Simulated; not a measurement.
# Current across vacuum gaps: Fe(110) / 4.0 Å vacuum / Fe(110) and others, part 2 of 2

Wanted: the decay constant and apparent barrier from a series of gaps about Fe(110) / 4.0 Å vacuum / Fe(110).

unnamed code; plane-wave DFT, PBE, PAW files, collinear spin; density and current solved under bias between two reservoirs (Landauer), atoms on ideal sites.

So far. Step 2 (Gap of 4.0 Å): Valence density in the ca plane at fractional y = 0.000, with atoms of Fe within 0.2 Å of it. It is the smooth field of the valence electrons, not physical close to the nuclei.

## (2) Gap of 4.0 Å (continued)

ELF in the ca plane at fractional y = 0.000, with atoms of Fe within 0.2 Å of it. It is the smooth field of the valence electrons, not physical close to the nuclei.

Ten even steps from '0' (0.00) to '9' (0.84), each cell a mean:
```
24334326884233343258842333332488521100000000
23333323542233333235522333342255311110000000
33333422222343334322223432343222222210000000
44333443223443334432234433344322333210000000
43333432222443334322224433343222232210000000
33323322432333234224322432342234211110000000
24334325773233333247742333332477411100000000
24434326994234343269952343432599621100000000
```
Columns run along c (16.0 Å, from fractional 0.71 to 0.97 of the cell), rows up along a (2.5 Å). Atoms in or near the plane, at fractional coordinates: Fe at (0.76, 0.00), Fe at (0.82, 0.00), Fe at (0.89, 0.00).

I/V at 0.4 V is 0.1461 G0 per cell.

By hand: at 0.8 V the transmission averages 0.139 per spin between −V/2 and V/2, so I ≈ G0 T V = 7.748×10⁻⁵ S × 0.139 × 0.8 V = 8.6e-6 A, against 8.6e-6 A from the program's sum.

## (3) Gap of 5.5 Å, plane to plane

The electrodes are moved to 5.5 Å; the physical settings stay.

The cell differs from the one that the last finished run ended in (c 62.592 → 64.092 Å).

Contents of input.yaml:

```yaml
crystal:
  lattice:
    - [1.43325, -2.0269215883, 0.0]
    - [1.43325, 2.0269215883, 0.0]
    - [0.0, 0.0, 64.092274942]
  atoms:
    - { symbol: Fe, position: [0.0, 0.0, 0.1092175306], spin: 3.0 }
    - { symbol: Fe, position: [0.5, 0.5, 0.1408425835], spin: 3.0 }
    - { symbol: Fe, position: [0.0, 0.0, 0.1724676365], spin: 3.0 }
    - { symbol: Fe, position: [0.5, 0.5, 0.2040926894], spin: 3.0 }
    - { symbol: Fe, position: [0.0, 0.0, 0.2357177424], spin: 3.0 }
    - { symbol: Fe, position: [0.5, 0.5, 0.2673427953], spin: 3.0 }
    - { symbol: Fe, position: [0.0, 0.0, 0.2989678483], spin: 3.0 }
    - { symbol: Fe, position: [0.5, 0.5, 0.3305929012], spin: 3.0 }
    - { symbol: Fe, position: [0.0, 0.0, 0.3622179541], spin: 3.0 }
    - { symbol: Fe, position: [0.5, 0.5, 0.3938430071], spin: 3.0 }
    - { symbol: Fe, position: [0.0, 0.0, 0.42546806], spin: 3.0 }
    - { symbol: Fe, position: [0.5, 0.5, 0.457093113], spin: 3.0 }
    - { symbol: Fe, position: [0.5, 0.5, 0.542906887], spin: 3.0 }
    - { symbol: Fe, position: [0.0, 0.0, 0.57453194], spin: 3.0 }
    - { symbol: Fe, position: [0.5, 0.5, 0.6061569929], spin: 3.0 }
    - { symbol: Fe, position: [0.0, 0.0, 0.6377820459], spin: 3.0 }
    - { symbol: Fe, position: [0.5, 0.5, 0.6694070988], spin: 3.0 }
    - { symbol: Fe, position: [0.0, 0.0, 0.7010321517], spin: 3.0 }
    - { symbol: Fe, position: [0.5, 0.5, 0.7326572047], spin: 3.0 }
    - { symbol: Fe, position: [0.0, 0.0, 0.7642822576], spin: 3.0 }
    - { symbol: Fe, position: [0.5, 0.5, 0.7959073106], spin: 3.0 }
    - { symbol: Fe, position: [0.0, 0.0, 0.8275323635], spin: 3.0 }
    - { symbol: Fe, position: [0.5, 0.5, 0.8591574165], spin: 3.0 }
    - { symbol: Fe, position: [0.0, 0.0, 0.8907824694], spin: 3.0 }
magnetization:
  spin_polarized: true
kpoints:
  mp_grid: { grid: [8, 8, 1] }
hamiltonian:
  xc: pbe
scf:
  occupations: { method: fermi_dirac, width: 0.1 }
  max_iter: 80
output:
  current_voltage:
    leads: [[5, 7], [17, 19]]
    bias: [0.4, 0.8]
    kmesh: [18, 18]
    de: 0.036
    electrode_ends: [11, 12]
  write_potential: true
  write_density: true
  volumetric_format: npy
```

Launch:

```bash
$ dft run input.yaml --threads 8 --pin off --max-ram 15360MiB --backend cpu --events-out ev --progress --plain --runs-dir out
```

Numbers of over 12 decimals in the logs are rounded to 6 here.

The program printed:

```text
[...]
Crystal: 24 atoms, lattice volume = 372.387 Å³
Basis set: ecut = 420 eV, 7225 PW (Γ)
Bands: 274, of which v1, the nominal top of the filled ones, is band 192 counted from 1 (191 counted from 0)
Symmetry: 8 space group operations
[...]
k-points: 21 of 64
[...]
Starting moments: Σ|m| = 72 μB on 24 of 24 sites
[...]
SCF iter   1: F=—  HF=-107527.445342 eV  |F-HF|=—  |Δ(HF+E_count)|=         —  Δρ=7.94e-2 (↑7.94e-2 ↓4.71e-2)  dr2=8.74e1  dr2_m=7.02e0  M=57.078 μB ∫|m|=57.934 μB  β_m=0.30  ethr=3.10e-3  ⟨swp⟩=6.7  Hψ=45631  notcnv=0  defer=844
[...]
SCF iter  16: F=-107528.139531 eV  HF=-107528.139531 eV  |F-HF|=5.12e-8  |Δ(HF+E_count)|=   2.06e-8  Δρ=2.07e-6 (↑2.07e-6 ↓1.46e-6)  dr2=5.45e-8  dr2_m=1.26e-9  M=56.207 μB ∫|m|=59.131 μB  ethr=2.60e-11  ⟨swp⟩=12.5  Hψ=60725  notcnv=0
SCF 1 converged in 16 iterations: F = -107528.139531 eV  dr2 = 5.45e-8
[...]
bias +0 V, iteration  1: dr2 1.91e-1 eV, mean Fermi level 12.4162 eV
bias +0 V, iteration  2: dr2 8.91e-2 eV, mean Fermi level 12.4182 eV
bias +0 V, iteration  3: dr2 2.38e-3 eV, mean Fermi level 12.4163 eV
bias +0 V, iteration  4: dr2 7.84e-4 eV, mean Fermi level 12.4195 eV
bias +0 V, iteration  5: dr2 2.20e-4 eV, mean Fermi level 12.4180 eV
bias +0 V, iteration  6: dr2 1.43e-4 eV, mean Fermi level 12.4196 eV
bias +0 V, iteration  7: dr2 1.85e-5 eV, mean Fermi level 12.4184 eV
bias +0 V, iteration  8: dr2 7.60e-6 eV, mean Fermi level 12.4190 eV
bias +0 V, iteration  9: dr2 8.35e-6 eV, mean Fermi level 12.4190 eV
bias +0 V, iteration 10: dr2 1.95e-6 eV, mean Fermi level 12.4191 eV
bias +0 V, iteration 11: dr2 3.41e-7 eV, mean Fermi level 12.4190 eV
bias +0 V, iteration 12: dr2 1.26e-7 eV, mean Fermi level 12.4191 eV
bias +0 V, iteration 13: dr2 9.19e-8 eV, mean Fermi level 12.4191 eV
bias +0.4 V, iteration  1: dr2 6.97e2 eV, mean Fermi level 12.4453 eV
bias +0.4 V, iteration  2: dr2 2.48e2 eV, mean Fermi level 12.4240 eV
bias +0.4 V, iteration  3: dr2 1.27e1 eV, mean Fermi level 12.4354 eV
bias +0.4 V, iteration  4: dr2 2.80e-1 eV, mean Fermi level 12.4009 eV
bias +0.4 V, iteration  5: dr2 5.64e-2 eV, mean Fermi level 12.4242 eV
bias +0.4 V, iteration  6: dr2 4.73e-2 eV, mean Fermi level 12.4189 eV
bias +0.4 V, iteration  7: dr2 6.71e-3 eV, mean Fermi level 12.4205 eV
bias +0.4 V, iteration  8: dr2 4.72e-3 eV, mean Fermi level 12.4219 eV
bias +0.4 V, iteration  9: dr2 1.03e-2 eV, mean Fermi level 12.4200 eV
bias +0.4 V, iteration 10: dr2 4.30e-3 eV, mean Fermi level 12.4208 eV
bias +0.4 V, iteration 11: dr2 1.32e-4 eV, mean Fermi level 12.4203 eV
bias +0.4 V, iteration 12: dr2 1.92e-4 eV, mean Fermi level 12.4204 eV
bias +0.4 V, iteration 13: dr2 1.80e-5 eV, mean Fermi level 12.4204 eV
bias +0.4 V, iteration 14: dr2 2.32e-6 eV, mean Fermi level 12.4205 eV
bias +0.4 V, iteration 15: dr2 9.28e-6 eV, mean Fermi level 12.4205 eV
bias +0.4 V, iteration 16: dr2 1.60e-6 eV, mean Fermi level 12.4205 eV
bias +0.4 V, iteration 17: dr2 7.74e-7 eV, mean Fermi level 12.4205 eV
bias +0.4 V, iteration 18: dr2 1.20e-7 eV, mean Fermi level 12.4205 eV
bias +0.4 V, iteration 19: dr2 1.93e-8 eV, mean Fermi level 12.4205 eV
bias +0.8 V, iteration  1: dr2 1.18e-2 eV, mean Fermi level 12.4220 eV
bias +0.8 V, iteration  2: dr2 3.52e-3 eV, mean Fermi level 12.4220 eV
bias +0.8 V, iteration  3: dr2 1.95e-3 eV, mean Fermi level 12.4220 eV
bias +0.8 V, iteration  4: dr2 2.20e-4 eV, mean Fermi level 12.4222 eV
bias +0.8 V, iteration  5: dr2 3.48e-4 eV, mean Fermi level 12.4219 eV
bias +0.8 V, iteration  6: dr2 6.20e-4 eV, mean Fermi level 12.4225 eV
bias +0.8 V, iteration  7: dr2 4.92e-4 eV, mean Fermi level 12.4223 eV
bias +0.8 V, iteration  8: dr2 4.35e-5 eV, mean Fermi level 12.4222 eV
bias +0.8 V, iteration  9: dr2 4.92e-7 eV, mean Fermi level 12.4221 eV
bias +0.8 V, iteration 10: dr2 1.61e-6 eV, mean Fermi level 12.4221 eV
bias +0.8 V, iteration 11: dr2 1.10e-6 eV, mean Fermi level 12.4221 eV
bias +0.8 V, iteration 12: dr2 2.05e-7 eV, mean Fermi level 12.4221 eV
bias +0.8 V, iteration 13: dr2 1.85e-7 eV, mean Fermi level 12.4221 eV
bias +0.8 V, iteration 14: dr2 1.26e-7 eV, mean Fermi level 12.4221 eV
bias +0.8 V, iteration 15: dr2 1.50e-8 eV, mean Fermi level 12.4221 eV
transmission: 642 of 6370 steps passed
transmission: 1279 of 6370 steps passed
[...]
transmission: 6370 of 6370 steps passed
[...]
SCF converged after 16 iterations
Magnetization: 56.2071 μB (220.1035 up, 163.8965 down)
Absolute magnetization: 59.1324 μB (∫|ρ↑−ρ↓|, with the PAW one-centre terms)
[...]
Per-site moments (μB) at R_I (Å): [(2.650263, 1.024015), (2.416932, 1.024015), (2.316963, 1.024015), (2.296003, 1.024015), (2.298386, 1.024015), (2.304797, 1.024015), (2.304515, 1.024015), (2.298298, 1.024015), (2.295711, 1.024015), (2.316748, 1.024015), (2.417602, 1.024015), (2.656184, 1.024016), (2.656184, 1.024016), (2.417602, 1.024015), (2.316748, 1.024015), (2.295711, 1.024015), (2.298298, 1.024015), (2.304515, 1.024015), (2.304797, 1.024015), (2.298386, 1.024015), (2.296003, 1.024015), (2.316963, 1.024015), (2.416932, 1.024015), (2.650263, 1.024015)]
Free energy (F): -107528.139531 eV
[...]
Internal energy: -107527.246206 eV  (E = F + TS)
E sigma→0 (E₀):  -107527.692869 eV
Entropy (-TS):   -0.893324 eV (-37.222 meV/atom)
Fermi energy:    12.412486 eV
[...]
--- Band table (eV; the first three rows and the last of 42) ---
  k-point 0 ↑: bands = [... 188 lower, 11.2632, 11.2632, 11.2739, 11.2739, 11.2814, 11.2814, 11.2914, 11.2930, ... 78 higher]
  k-point 1 ↑: bands = [... 188 lower, 11.1406, 11.1420, 11.1921, 11.1934, 11.2005, 11.2038, 11.2118, 11.2130, ... 78 higher]
  k-point 2 ↑: bands = [... 188 lower, 11.1993, 11.2019, 11.2409, 11.2422, 11.2541, 11.2594, 11.2752, 11.2770, ... 78 higher]
  k-point 20 ↓: bands = [... 188 lower, 14.5735, 14.5756, 14.6862, 14.6863, 14.7150, 14.7157, 14.7696, 14.7696, ... 78 higher]
--- Current–voltage curve ---
[...]
electrodes : end at 29.30 and 34.80 Å
  density    : 289 bands, filled at a thermal energy of 1.000e-1 eV; current at 300 K
[...]
At 0 V the conductance is 3.3164e-6 S, 5.7079e13 S/m².
```

The job ended after 20 min (8 threads of Arm Neoverse V2, shared host; peak memory 7.8 GiB).

Numbers from this step:

```
free energy                               : -107528.1395 eV
energy at zero smearing                   : -107527.6929 eV
Fermi energy                              : 12.41 eV
magnetization                             : 56.21 μB
absolute magnetization                    : 59.13 μB
conductance at 0 V                        : 5.71e13 S/m²
conductance at 0 V per cell               : 0.04280 G₀
current at 0.4 V                          : 9.35e-7 A
voltage drop at 0.4 V                     : 0.3869 V
current at 0.8 V                          : 1.77e-6 A
voltage drop at 0.8 V                     : 0.7755 V
I/V at the lowest positive bias, per cell : 0.03016 G₀
```

Cell area 5.810 Å². Table of current through one cell by bias:

```tsv
bias (V)	I (μA)	current ampere up (μA)	current_ampere down (μA)
0.000	0	0	0
0.400	0.935	0.542	0.393
0.800	1.77	1.02	0.756
```

Curves for up to five of the biases; the window between the two Fermi levels is ±V/2. Transmission per spin, zone mean, spin up against energy, zero at the mean Fermi level; read off at these points:

```tsv
energy (eV)	0 V	0.4 V	0.8 V
-0.684	-	-	0.0146
-0.612	-	-	0.0125
-0.540	-	-	0.0192
-0.504	-	-	0.0213
-0.432	-	0.0241	0.0229
-0.360	-	0.0262	0.0243
-0.288	0.0290	0.0263	0.0272
-0.216	0.0313	0.0298	0.0279
-0.180	0.0325	0.0311	0.0288
-0.108	0.0358	0.0322	0.0306
-0.036	0.0359	0.0342	0.0327
0.000	0.0357	0.0353	0.0344
0.036	0.0359	0.0365	0.0338
0.108	0.0379	0.0376	0.0342
0.180	0.0384	0.0384	0.0363
0.216	0.0390	0.0385	0.0371
0.288	0.0402	0.0376	0.0398
0.360	-	0.0393	0.0412
0.432	-	0.0413	0.0430
0.504	-	-	0.0455
0.540	-	-	0.0462
0.612	-	-	0.0433
0.684	-	-	0.0452
```

Curves for up to five of the biases; the window between the two Fermi levels is ±V/2. The transmission per spin, zone mean, spin down by energy, zero at the mean Fermi level; read off at these points:

```tsv
energy (eV)	0 V	0.4 V	0.8 V
-0.684	-	-	0.00366
-0.648	-	-	0.00285
-0.612	-	-	0.00226
-0.576	-	-	0.00213
-0.540	-	-	0.00285
-0.504	-	-	0.00130
-0.468	-	0.0396	0.00312
-0.432	-	0.0200	0.00793
-0.396	-	0.0181	0.0128
-0.360	-	0.0224	0.0239
-0.324	-	0.0225	0.0268
-0.288	0.0509	0.0230	0.0309
-0.252	0.0439	0.0261	0.0248
-0.216	0.0261	0.0491	0.0322
-0.180	0.0254	0.0502	0.0355
-0.144	0.0308	0.0453	0.0461
-0.108	0.0316	0.0453	0.0421
-0.072	0.0398	0.0244	0.0461
-0.036	0.0461	0.0249	0.0440
0.000	0.0536	0.0222	0.0419
0.036	0.0573	0.0190	0.0376
0.072	0.0559	0.0136	0.0318
0.108	0.0495	0.00705	0.0157
0.144	0.0406	0.00838	0.0136
0.180	0.0397	0.0164	0.00684
0.216	0.0435	0.0182	0.00421
0.252	0.0650	0.0216	0.00413
0.288	0.0724	0.0238	0.00413
0.324	-	0.0252	0.00461
0.360	-	0.0304	0.00614
0.396	-	0.0413	0.0188
0.432	-	0.0450	0.0203
0.468	-	0.0592	0.0270
0.504	-	-	0.0356
0.540	-	-	0.0312
0.576	-	-	0.0287
0.612	-	-	0.0280
0.648	-	-	0.0437
0.684	-	-	0.0434
```

The open channels of the leads at 0 V, zone mean by energy, zero at the Fermi level:

```tsv
energy (eV)	channels left up	channels_left down	channels right up	channels_right down
-0.288	1.43	0.880	1.43	0.880
-0.252	1.44	0.796	1.44	0.796
-0.216	1.45	0.685	1.45	0.685
-0.180	1.44	0.685	1.44	0.685
-0.144	1.45	0.623	1.45	0.623
-0.108	1.43	0.586	1.43	0.586
-0.072	1.34	0.580	1.34	0.580
-0.036	1.28	0.562	1.28	0.562
0.000	1.24	0.574	1.24	0.574
0.036	1.22	0.537	1.22	0.537
0.072	1.14	0.475	1.14	0.475
0.108	1.06	0.475	1.06	0.475
0.144	0.985	0.481	0.985	0.481
0.180	0.852	0.506	0.852	0.506
0.216	0.707	0.519	0.707	0.519
0.252	0.719	0.562	0.719	0.562
0.288	0.688	0.531	0.688	0.531
```

The Hartree potential energy less that at 0 V, planar mean by z:

```tsv
z (Å)	0.4 V (eV)	0.8 V (eV)
2.5	0.0991	0.199
5.0	0.190	0.380
7.5	0.202	0.404
10.0	0.201	0.403
12.5	0.201	0.402
15.0	0.200	0.401
17.5	0.198	0.396
20.0	0.193	0.384
22.5	0.192	0.385
25.0	0.193	0.390
27.5	0.189	0.384
30.0	0.183	0.382
32.5	-0.0717	-0.166
35.0	-0.194	-0.391
37.5	-0.186	-0.375
40.0	-0.188	-0.380
42.5	-0.193	-0.388
45.0	-0.196	-0.392
47.5	-0.195	-0.391
50.0	-0.196	-0.393
52.5	-0.198	-0.396
55.0	-0.199	-0.397
57.5	-0.200	-0.400
60.0	-0.156	-0.313
62.5	-0.0598	-0.120
```

I/V at 0.4 V is 0.03016 G0 per cell, against 0.1461 at 4 Å. The conductance at 0 V is 1.4 times that: the 0 V transmission averaged over ±0.2 eV is 0.039; the step from there to 0.030 is the change of the transmission under bias.

By hand for the two widest gaps: β = ln(0.146/0.0302) / (5.5 − 4) Å = 1.05 Å⁻¹, and ħ²β²/8m = 0.9525 eV Å² × β² = 1.05 eV.

## (4) Differences of the sweep at 4.0 Å

This step: plane-wave DFT, PBE, PAW files, collinear spin; density and current solved under bias between two reservoirs (Landauer), differences of the sweep.

The dI/dV by differences by bias:

```tsv
bias (V)	dI/dV by differences (G0 a cell)
0.200	0.146
0.600	0.132
```

## (5) Differences of the sweep at 5.5 Å

The dI/dV by differences by bias:

```tsv
bias (V)	dI/dV by differences (G0 a cell)
0.200	0.0302
0.600	0.0271
```

## (6) Fit against the gap

This step: plane-wave DFT, PBE, PAW files, collinear spin; density and current solved under bias between two reservoirs (Landauer), atoms on ideal sites; fit of ln against the gap.

Table of conductance at 0 V by gap:

```tsv
gap (Å)	conductance at 0 V (S/m²)
4.000	2.3e14
5.500	5.7e13
```

Table of current at 0.8 V by gap:

```tsv
gap (Å)	current at 0.8 V (μA)
4.000	8.62
5.500	1.77
```

## (7) Outcome

| Property | Result |
| --- | --- |
| I/V at 0.4 V, gap 4 Å | 0.1461 G0 per cell |
| I/V at 0.4 V, gap 5.5 Å | 0.03016 G0 per cell |
| decay constant β between the two widest gaps | 1.05 Å⁻¹ |
| apparent barrier ħ²β²/8m from the widest gaps | 1.05 eV |

Between the two widest gaps the current (at 0.4 V) falls by a factor of 2.9 per ångström (β = 1.1 Å⁻¹), an apparent barrier of 1.1 eV. The gaps are counted from plane to plane of nuclei. That is far under a work function; overlap of the surface potentials can't be assumed to explain it, and resonant states of the two faces may carry the current. The conductance at 0 V is 1.4 times I/V at 5.5 Å. At 5.5 Å the 0 V transmission averaged over ±0.2 eV is 0.039; the step from there to 0.030 is the change of the transmission under bias. The decay is taken from the current. At 0.8 V the share of the bias that falls between the cuts in the two leads rises from 91 % at 4 Å to 96.9 % at 5.5 Å. On every other k-point the current at 5.5 Å differs by up to 20 % (at 0.4 V), so the mesh isn't converged. One magnetic start was tried, and the two spins conduct in parallel without mixing.

[Logs are printed without paths, hosts, clocks, repeated set-up lines and the standing remarks that a program may print on its own settings, such as how far it seeks lower states.]

[Hosts, paths, dates, database ids (printed as entryN), source tags and the programs' standing remarks are cut or masked in the printed files.]
